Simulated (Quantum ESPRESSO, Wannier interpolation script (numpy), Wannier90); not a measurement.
# Hall response across a series of ordered alloys, starting from FeNi, part 2 of 3

Aim: follow the Hall response as one element replaces the other on one lattice, starting from FeNi.

Quantum ESPRESSO and Wannier90; PBE, plane waves, spinors with spin–orbit coupling; Wannier interpolation.

So far. Step 6 (Interpolation on dense meshes): On the meshes from coarse to fine the spin Hall component z:xy at 300 K reads 121, 116 and 116 (hbar/e) S/cm. The last step changes it by under 1 %, so at the Fermi energy the sum has settled for this model. Step 7 (SCF on spinors, Quantum ESPRESSO): The run ends ferromagnetic, in the typed pattern.

**8. Wannier90**

Level of this step: PBE plane-wave DFT on spinors with spin-orbit coupling, PseudoDojo norm-conserving fully relativistic potentials; Wannier functions (Wannier90).

Wannier90 is run for this member, with no localisation steps.

Input file w.win:

```
num_wann = 72
num_bands = 146
exclude_bands = 1-32
dis_win_max = 72.43
dis_froz_max = 21.58
dis_num_iter = 40
dis_conv_tol = 1e-7
dis_mix_ratio = 0.8
num_iter = 0
conv_tol = 1e-6
conv_window = 4
num_print_cycles = 50
guiding_centres = true
spinors = true
spn_formatted = true
write_u_matrices = true
begin projections
f=0.000000,0.000000,0.000000:s;p;d
f=0.500000,0.500000,0.000000:s;p;d
f=0.500000,0.000000,0.500000:s;p;d
f=0.000000,0.500000,0.500000:s;p;d
end projections
begin unit_cell_cart
ang
 3.54632298 0.00000000 0.00000000
 0.00000000 3.54632298 0.00000000
 0.00000000 0.00000000 3.54632298
end unit_cell_cart
begin atoms_frac
Fe 0.00000000 0.00000000 0.00000000
Ni 0.50000000 0.50000000 0.00000000
Ni 0.50000000 0.00000000 0.50000000
Ni 0.00000000 0.50000000 0.50000000
end atoms_frac
mp_grid = 4 4 4
begin kpoints
 0.0000000000 0.0000000000 0.0000000000
 0.0000000000 0.0000000000 0.2500000000
 0.0000000000 0.0000000000 0.5000000000
 ... (the rest of the uniform mesh)
end kpoints
```

Launch:

```
$ OMP_NUM_THREADS=1 mpirun -n 8 wannier90.x w > wannier90.out
```

Output:

```text
[excerpt: banners, tables of k-points and intermediate centres left out]
                                    SYSTEM
                                    ------
                              Lattice Vectors (Ang)
                    a_1     3.546323   0.000000   0.000000
                    a_2     0.000000   3.546323   0.000000
                    a_3     0.000000   0.000000   3.546323
                   Unit Cell Volume:      44.60000  (Ang^3)
                        Reciprocal-Space Vectors (Ang^-1)
                    b_1     1.771746   0.000000   0.000000
[...]
 All done: wannier90 exiting
```

Wannier90's subspace iteration was stopped at its cap, which is common practice; the check of the interpolation is the first test of the model.

This step gave:

* gauge-invariant spread: 36.22 Å²
* diagonal spread: 3.18e-6 Å²
* off-diagonal spread: 31.13 Å²
* total spread: 67.35 Å²

Interpolated by postw90 (geninterp) along a path through the zone, the model misses the run's bands near the Fermi energy by 6.8 meV r.m.s. (103 meV at most).

**9. Sums over the zone**

The same sums are made on Wannier90's model.

Input file berry.in:

```
seed = w
model = wannier90
reduce_mesh = true
fermi_energy = 18.57683
temperature = 300
threads = 8
electrons = 38
moments = 0.000 0.000 2.989  0.000 0.000 0.709  -0.000 -0.000 0.709  -0.000 -0.000 0.709
meshes = 20 20 20  40 40 40  60 60 60
outer_window = 9.22 72.43
frozen_window = 9.22 21.58
broadening = 0.05
plane = -0.5 -0.5 -0.0  1 0 0  0 1 0
plane_points = 61
node_window = 0.2
node_mesh = 10
```

Launch:

```
$ python berry.py berry.in
```

Output:

```text
Wannier interpolation of Berry-phase quantities

 bands 146, functions 72, k-points 64 (4 4 4), neighbours 6
 states in the outer window: 136 to 144; frozen: 44 to 48
 subspace: Omega_I = 36.2201 A^2 [...]; least singular value of the projections 2.77e-01; [...]; share on the trial orbitals 0.9764
 total spread 67.3460 A^2
   n      centre (A)                     spread (A^2)
   1    0.0000    0.0000    0.0000     1.6159
   2    0.0000    0.0000    0.0000     1.6478
   3    0.0000    0.0000    0.0000     1.5196
   4    0.0000    0.0000    0.0000     1.5721
   5    0.0000    0.0000    0.0000     1.5196
   6    0.0000    0.0000    0.0000     1.5721
[...]
sums are averaged over 16 operations of the point group (8 with time reversal)
 Fermi level of the model for 38 electrons at 300 K: 18.5832 eV (+6 meV from the typed one)
 model ready after 17 s

 anomalous Hall conductivity at the Fermi level (S/cm)
   mesh            T = 0: yz          zx          xy    |  T: yz          zx          xy       seconds   points summed
   20   20   20          0.0         0.0      -285.0  |         0.0         0.0      -189.2      16.6      8000
   40   40   40          0.0         0.0       110.5  |         0.0         0.0       575.1      16.7      8064
   60   60   60          0.0         0.0       -69.8  |         0.0         0.0       216.0      37.1     18432
 mesh 20 20 20: spin Hall z:xy x:yz y:zx     215.9    1712.6    1922.9; orbital    1120.1    1213.9    1272.5; Nernst   0.000   0.000  -0.640
 mesh 40 40 40: spin Hall z:xy x:yz y:zx     215.7    1665.9    1673.4; orbital    1084.0    1180.4    1226.0; Nernst   0.000   0.000   4.229
 mesh 60 60 60: spin Hall z:xy x:yz y:zx     222.5    1722.2    1722.9; orbital    1100.8    1197.2    1235.1; Nernst   0.000   0.000   2.023
 largest part removed by the averaging on the shifted mesh 20 20 20 (noise of model and mesh): ahc 11, shc 91, ohc 13

 at the Fermi level, T = 300 K: states below 38.000, density of states 3.406 /eV a cell
 anomalous Nernst conductivity yz zx xy (A/(m K)):     0.000     0.000     2.023
 plasma energies xx yy zz (eV):    5.592    5.592    5.575
 spin moment of the model (muB):    0.000    0.000    4.953
 orbital moment about the atoms (muB):   0.0000   0.0000   0.2019
 spin Hall conductivity ((hbar/e) S/cm); rows current, columns field
   x         0.0        0.0        0.0
             0.0        0.0     1722.2
             0.0    -1722.9        0.0
   y         0.0        0.0    -1722.2
             0.0        0.0        0.0
          1722.9        0.0        0.0
   z         0.0      222.5        0.0
          -222.5        0.0        0.0
             0.0        0.0        0.0
 orbital (atom-centred) Hall conductivity ((hbar/e) S/cm); rows current, columns field
   x         0.0        0.0        0.0
             0.0        0.0     1197.2
             0.0    -1235.1        0.0
   y         0.0        0.0    -1197.2
             0.0        0.0        0.0
          1235.1        0.0        0.0
   z         0.0     1100.8        0.0
         -1100.8        0.0        0.0
             0.0        0.0        0.0
[...]
curvature map on 61 x 61 points: largest |Omega| x y z (A^2)        0.0        0.0      149.4

 touching points of neighbouring bands within 0.2 eV: 38 found (42 s; the search isn't exhaustive)
    k (fractional)              lower band  E-EF (eV)  Chern number
  -0.0688   0.0242   0.0000       35       0.152 line or unresolved
   0.0242  -0.0688   0.0000       35       0.152 line or unresolved
   0.0102  -0.4459   0.0000       39      -0.022 line or unresolved
  -0.4459   0.0102   0.0000       39      -0.022 line or unresolved
   0.0000   0.0000   0.1151       35      -0.036       -1
  -0.5000   0.5000   0.4808       41       0.089       -1
  -0.0676   0.5000  -0.0667       39       0.006 line or unresolved
   0.5000  -0.0676  -0.0667       39       0.006 line or unresolved
   0.2328  -0.5000  -0.4263       38      -0.080 line or unresolved
  -0.5000   0.2328  -0.4263       38      -0.080 line or unresolved
   0.4060   0.4780   0.4780       38      -0.088 line or unresolved
   0.4780   0.4060   0.4780       38      -0.088 line or unresolved
  -0.4236   0.1992   0.5000       38      -0.047 line or unresolved
   0.1992  -0.4236   0.5000       38      -0.047 line or unresolved
   0.4060  -0.4780   0.4780       38      -0.088 line or unresolved
  -0.4780   0.4060   0.4780       38      -0.088 line or unresolved
  -0.2328  -0.5000   0.4263       38      -0.080 line or unresolved
  -0.5000  -0.2328   0.4263       38      -0.080 line or unresolved
  -0.3023   0.4558   0.5000       38      -0.029 line or unresolved
   0.4558  -0.3023   0.5000       38      -0.029 line or unresolved
  -0.2328  -0.5000  -0.4263       38      -0.080 line or unresolved
  -0.5000  -0.2328  -0.4263       38      -0.080 line or unresolved
  -0.1831  -0.4227  -0.5000       38      -0.032 line or unresolved
  -0.4227  -0.1831   0.5000       38      -0.032 line or unresolved
  -0.3498  -0.4815   0.5000       38       0.006 line or unresolved
  -0.4990  -0.3979   0.5000       38      -0.093 line or unresolved
  -0.3979  -0.4990   0.5000       38      -0.093 line or unresolved
  -0.2410   0.4326   0.5000       38      -0.055 line or unresolved
   0.4326  -0.2410   0.5000       38      -0.055 line or unresolved
  -0.3807   0.4983  -0.5000       38      -0.011 line or unresolved
   0.4983  -0.3807  -0.5000       38      -0.011 line or unresolved
  -0.4038   0.0107   0.0000       39       0.061 line or unresolved
   0.0107  -0.4038   0.0000       39       0.061 line or unresolved
  -0.5000   0.5000   0.3677       37       0.001       -1
   0.0098  -0.4738   0.0000       39      -0.054 line or unresolved
  -0.4738   0.0098   0.0000       39      -0.054 line or unresolved
  -0.4174  -0.0106   0.0000       39       0.031 line or unresolved
  -0.0106  -0.4174   0.0000       39       0.031 line or unresolved

 done after 154 s
```

The job ended after 2.6 min (8 threads; peak memory 0.99 GiB).

The model follows the run's bands within 1.5 eV of the Fermi energy to 6.8 meV r.m.s. and 103 meV at worst, inside the 50 and 400 meV that were set as limits.

On the meshes from coarse to fine the Hall conductivity along the spin axis at 300 K reads -189, 575 and 216 S/cm. The last step changes it by about 166 %, so the sum is not converged.

On the meshes from coarse to fine the spin Hall component z:xy at 300 K reads 216, 216 and 222 (hbar/e) S/cm. The last step changes it by about 3 %.

**10. The state with spin–orbit coupling, Quantum ESPRESSO**

The next member (share of Ni 1) is run with the same steps, on meshes that follow the cell.

Starting order: parallel moments, majority spin along (0.00, 0.00, 1.00).

Input file scf.in:

```
&control
  calculation = 'scf', prefix = 'w', outdir = './tmp', pseudo_dir = './pseudo'
/
&system
  ibrav = 0, nat = 1, ntyp = 1
  ecutwfc = 83
  occupations = 'smearing', smearing = 'fd', degauss = 0.003675
  nbnd = 29
  noncolin = .true., lspinorb = .true.
  starting_magnetization(1) = 0.067, angle1(1) = 0.0000, angle2(1) = 0.0000
/
&electrons
  conv_thr = 1e-09, mixing_beta = 0.4, mixing_mode = 'plain', electron_maxstep = 100
/
CELL_PARAMETERS angstrom
 0.00000000 1.76195891 1.76195891
 1.76195891 0.00000000 1.76195891
 1.76195891 1.76195891 0.00000000
ATOMIC_SPECIES
 Ni 1.0 Ni.upf
ATOMIC_POSITIONS crystal
 Ni 0.00000000 0.00000000 0.00000000
K_POINTS automatic
 10 10 10 0 0 0
```

Launch:

```
$ OMP_NUM_THREADS=1 mpirun -n 8 pw.x -nk 8 -in scf.in > scf.out
```

Output:

```text
[excerpt: banner, timings and solver notes left out]
[banner, memory and clock lines left out]
     bravais-lattice index     =            0
     lattice parameter (alat)  =       4.7088  a.u.
     unit-cell volume          =      73.8268 (a.u.)^3
     number of atoms/cell      =            1
     number of atomic types    =            1
     number of electrons       =        18.00
[...]
xc contribution           =     -42.83857055 Ry
     ewald contribution        =    -223.07281446 Ry
     total magnetization       =     0.00    -0.00     0.72 Bohr mag/cell
     absolute magnetization    =     0.82 Bohr mag/cell
     convergence has been achieved in  10 iterations
     XML data file, charge density, pseudopotentials, collected wavefunctions
                                        0.00s GPU  (     543 calls)
                                        0.00s GPU  (     543 calls)
[key lines of the parts left out:]
!    total energy              =    -335.53391202 Ry
the Fermi energy is    18.5039 ev
```

It took 15 s on 8 MPI ranks.

Numbers from this step:

```
Fermi energy           : 18.50 eV
magnetization          : 0, 0, 0.72 μB
absolute magnetization : 0.82 μB
```

The run ends ferromagnetic, in the typed pattern.

**11. Wannier90**

Wannier90 is run for this member, with no localisation steps.

Input file w.win:

```
num_wann = 18
num_bands = 38
exclude_bands = 1-8
dis_win_max = 59.9
dis_froz_max = 21.5
dis_num_iter = 100
dis_conv_tol = 1e-7
dis_mix_ratio = 0.8
num_iter = 0
conv_tol = 1e-6
conv_window = 4
num_print_cycles = 50
guiding_centres = true
spinors = true
spn_formatted = true
write_u_matrices = true
begin projections
f=0.000000,0.000000,0.000000:s;p;d
end projections
begin unit_cell_cart
ang
 0.00000000 1.76195891 1.76195891
 1.76195891 0.00000000 1.76195891
 1.76195891 1.76195891 0.00000000
end unit_cell_cart
begin atoms_frac
Ni 0.00000000 0.00000000 0.00000000
end atoms_frac
mp_grid = 7 7 7
begin kpoints
 0.0000000000 0.0000000000 0.0000000000
 0.0000000000 0.0000000000 0.1428571429
 0.0000000000 0.0000000000 0.2857142857
 ... (the rest of the uniform mesh)
end kpoints
```

Launch:

```
$ OMP_NUM_THREADS=1 mpirun -n 8 wannier90.x w > wannier90.out
```

Output:

```text
[excerpt: banners, tables of k-points and intermediate centres left out]
                                    SYSTEM
                                    ------
                              Lattice Vectors (Ang)
                    a_1     0.000000   1.761959   1.761959
                    a_2     1.761959   0.000000   1.761959
                    a_3     1.761959   1.761959   0.000000
                   Unit Cell Volume:      10.94000  (Ang^3)
                        Reciprocal-Space Vectors (Ang^-1)
                    b_1    -1.783011   1.783011   1.783011
[...]
 All done: wannier90 exiting
```

This step gave:

- gauge-invariant spread: 10.50 Å²
- diagonal spread: 4.12e-5 Å²
- off-diagonal spread: 9.628 Å²
- total spread: 20.13 Å²

Interpolated by postw90 (geninterp) along a path through the zone, the model misses the run's bands near the Fermi energy by 18 meV r.m.s. (181 meV at most).

[end of part 2 of 3]

[Logs and program files are shortened in this print: banners, set-up blocks, solver, clock and traceback lines can be left out without a mark of their own.]

[Logs are printed without paths, hosts, clocks, repeated set-up lines and the standing remarks that a program may print on its own settings, such as how far it seeks lower states.]

[Hosts, paths, dates, database ids (printed as entryN), source tags and the programs' standing remarks are cut or masked in the printed files.]

[Where a cell is said to come from a database of computed structures, the database is the Materials Project.]

[Lattice constants of own cells that a recipe calls measured were typed without a cited source.]

[This study's Quantum ESPRESSO runs used version 7.5.]
